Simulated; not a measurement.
# Band gap of InS/InS (GaSe type multilayer) from density functionals to GW, part 2 of 2

What gap does each level of theory give for InS/InS (GaSe type multilayer), and in what time?

Density functionals, hybrids and G0W0, plane waves, PAW. Known limits of the many-body steps: finite bands, screening cutoff and k mesh; no spin-orbit coupling in G0W0; d shells not analysed; screening cutoff under 40 eV in some runs.

So far. Step 3 (PBE+SOC on the 6×6×1 mesh): Over mesh and listed points the gap is 1.385 eV, from k = (0.100, 0.000, 0.000) to k = Γ. The least direct gap found is 1.419 eV, at k = Γ. On the 6×6×1 mesh alone the same run gives 1.419 eV, so that mesh misses an edge of PBE+SOC: 1.419 − 1.385 = +0.034 eV. PBE+SOC against PBE: 1.385 − 1.384 = +0.001 eV, with the same mesh, set of files (read in its fully relativistic form for the spin-orbit run) and cutoff, and both edges at the same k points.

## Step 5: G0W0@PBE, 6×6×1 mesh, 520 empty bands, screening to 50 eV, PAW set soft_1 files

G0W0 replaces the xc potential by a self-energy built once from the orbitals of the start. Levels are corrected in the window of bands that the input names, at points of the mesh.

This step: G0W0 on PBE, plane waves, PAW; PAW set soft_1.

input.yaml reads:

```yaml
crystal:
  lattice:
    - [3.8785690487, 0.0, 0.0]
    - [-1.9392845244, 3.3589393265, 0.0]
    - [0.0, 0.0, 49.8]
  atoms:
    - { symbol: In, position: [0.3333333333, 0.6666666667, 0.4467354628] }
    - { symbol: In, position: [0.3333333333, 0.6666666667, 0.390549983] }
    - { symbol: S, position: [0.6666666667, 0.3333333333, 0.470502757] }
    - { symbol: S, position: [0.6666666667, 0.3333333333, 0.3666339548] }
    - { symbol: In, position: [0.6666666667, 0.3333333333, 0.609450017] }
    - { symbol: In, position: [0.6666666667, 0.3333333333, 0.5532645372] }
    - { symbol: S, position: [0.3333333333, 0.6666666667, 0.6333660452] }
    - { symbol: S, position: [0.3333333333, 0.6666666667, 0.529497243] }
  periodic: [true, true, false]
kpoints:
  mp_grid: { grid: [6, 6, 1] }
hamiltonian:
  xc: pbe
  pseudopotentials: { kind: paw, paw: { folder: soft_1 } }
scf:
  occupations: { method: fixed }
  convergence: { dr2_threshold: 1.0e-10 }
gw:
  n_empty_bands: 520
  ecut_chi: 50.0
  qp_bands: [v2, c2]
  qp_kpoints: band_edges
  screening: { model: contour_deformation }
```

Command:

```bash
$ dft run input.yaml --threads 8 --pin off --max-ram 17510MiB --backend cpu --events-out ev --progress --plain --runs-dir out
```

Numbers of over 12 decimals in the logs are rounded to 6 here.

The program printed:

```text
[...]
Crystal: 8 atoms, lattice volume = 648.788 Å³
Basis set: ecut = 420 eV, 12815 PW (Γ)
Bands: 46, of which v1, the nominal top of the filled ones, is band 38 counted from 1 (37 counted from 0)
Symmetry: 12 space group operations
[...]
k-points: 7 of 36
[...]
1    40     -3.5717   -10.7255    -3.2183   -14.7898  0.7655    -2.7105    -2.7256  root
[...]
6    37     -7.2214   -15.4871     1.5863   -13.3777  0.7577    -7.7504    -7.7445  root
     6    38     -7.2214   -15.4871     1.5863   -13.3777  0.7577    -7.7504    -7.7445  root
     6    39     -3.8141    -7.0169    -3.0807   -10.4854  0.7838    -3.4235    -3.4262  root
     6    40     -3.5633    -7.4112    -3.1211   -10.9632  0.7780    -3.1286    -3.1324  root
[key lines of the parts left out:]
SCF converged after 15 iterations
Free energy (F): -26004.095426 eV
Fermi energy:    -6.153199 eV
```

It took 3.1 min on 8 threads of Arm Neoverse V2, shared host; peak memory 8.9 GiB.

Numbers from this step:

* bands summed: 558
* plane waves in the screening matrix: 501
* G0W0 gap over the corrected points: 2.377 eV
* k of the valence top: 0, 0, 0
* k of the conduction bottom: 0, 0, 0
* starting gap on the mesh: 1.420 eV
* Z at the valence top: 0.7516
* Z at the conduction bottom: 0.7814
* least direct G0W0 gap over the corrected points: 2.377 eV

Over 6 of 7 irreducible mesh points the G0W0 gap is 2.377 eV, direct, at k = Γ. The PBE gap of this run on the mesh is 1.420 eV. The two states that bound the G0W0 gap lie that far apart at the start, so the correction of the gap is 2.377 − 1.420 = +0.957 eV.

## Step 6: The ladder

Each gap is the least one over the points named; times are wall times on shared hosts, not benchmarks. A G0W0 time includes the run's own self-consistent start. Runs with listed points see these and the mesh alone, so an edge that moves elsewhere is missed. Rows marked * are further runs, not shown as steps, whose inputs differ from the G0W0 step on the same start in the columns given; solver thresholds can differ too.

```
    level   mesh       files, cutoff  bands summed, screening                          points  gap (eV)            valence top  conduction bottom  least direct gap (eV)     time
      PBE  6×6×1  soft_1 PAW, 420 eV                        -                   mesh and path     1.384  (0.100, 0.000, 0.000)                  Γ                  1.420    6.4 s
  PBE+SOC  6×6×1  soft_1 PAW, 420 eV                        -          mesh and listed points     1.385  (0.100, 0.000, 0.000)                  Γ                  1.419     29 s
    HSE06  3×3×1  soft_1 PAW, 420 eV                        -          mesh and listed points     2.210  (0.100, 0.000, 0.000)                  Γ                  2.225     60 s
G0W0@PBE*  6×6×1  soft_1 PAW, 420 eV               256, 28 eV  6 of 7 irreducible mesh points     2.386                      Γ                  Γ                  2.386     58 s
 G0W0@PBE  6×6×1  soft_1 PAW, 420 eV               558, 50 eV  6 of 7 irreducible mesh points     2.377                      Γ                  Γ                  2.377  3.1 min
```

## Step 7: Summary of results

```
PBE, over mesh and path                                          : 1.384 eV
PBE+SOC, over mesh and listed points                             : 1.385 eV
HSE06, over mesh and listed points                               : 2.210 eV
G0W0@PBE (558 bands, 6×6×1), over 6 of 7 irreducible mesh points : 2.377 eV
known limits                                                     : finite bands, screening cutoff and k mesh; no spin-orbit coupling in G0W0; d shells not analysed; screening cutoff under 40 eV in some runs
```

The rows run from 1.384 eV (PBE) to 2.386 eV (G0W0@PBE (256 bands, 6×6×1)). They differ in mesh, bands and screening cutoff of G0W0 and the points over which the gap was sought as well as in level, so only pairs that share these are like for like. PBE+SOC against PBE: 1.385 − 1.384 = +0.001 eV, with the same mesh, set of files (read in its fully relativistic form for the spin-orbit run) and cutoff, and both edges at the same k points. The spin-orbit run sees mesh and listed points alone, so its gap is an upper bound: the coupling can move an edge off these points, and the change over the zone, its sign included where it is small, is not known. G0W0@PBE (558 bands, 6×6×1) moves the gap of its own start on the mesh by 2.377 − 1.420 = +0.957 eV, between the same two levels. Over mesh and path, PBE puts the valence top at k = (0.100, 0.000, 0.000), where no G0W0 correction was computed. The G0W0 gap over the whole zone is therefore not known from this run; at its settings it can only be equal to or under the 2.377 eV found, and no correction is carried over from another point. For the start itself the gap is 1.384 eV over mesh and path and 1.420 eV on the mesh of the G0W0 run. What spin-orbit coupling does to the G0W0 levels was not computed, so no sum with the G0W0 gap is formed. For G0W0@PBE: from 256 bands and 28 eV to 558 bands and 50 eV the gap moves by 2.377 − 2.386 = −0.009 eV; bands and screening cutoff rise together, so their parts are not told apart. Two runs can't test a law of convergence, so the limit is not known. The G0W0 runs are scalar-relativistic. One-shot GW is known to converge slowly in bands for compounds with shallow d shells. The cell holds In; the filling of the d shell and its place against the gap were not analysed here. No pair of G0W0 runs that differ in the mesh alone is shown (6×6×1 is a supercell whose nearest images lie 23 Å apart), so the error from the mesh is not known here. G0W0 is shown with one set of atomic data (soft_1 PAW), so the error from the files is not known here. A screening cutoff under 40 eV is crude: G0W0@PBE with 256 bands at 28 eV.

[Paths, hosts, dates, memory and timing lines, banners, echoed tables and standing remarks are left out of the program output.]

[Logs are printed without paths, hosts, clocks, repeated set-up lines and the standing remarks that a program may print on its own settings, such as how far it seeks lower states.]

[Runs of the session that timed out or met a known fault of the program may be left out.]

[Cells called generated may have been cut or substituted from an entry of the Crystallography Open Database or the Materials Project.]

[Hosts, paths, dates, database ids (printed as entryN), source tags and the programs' standing remarks are cut or masked in the printed files.]
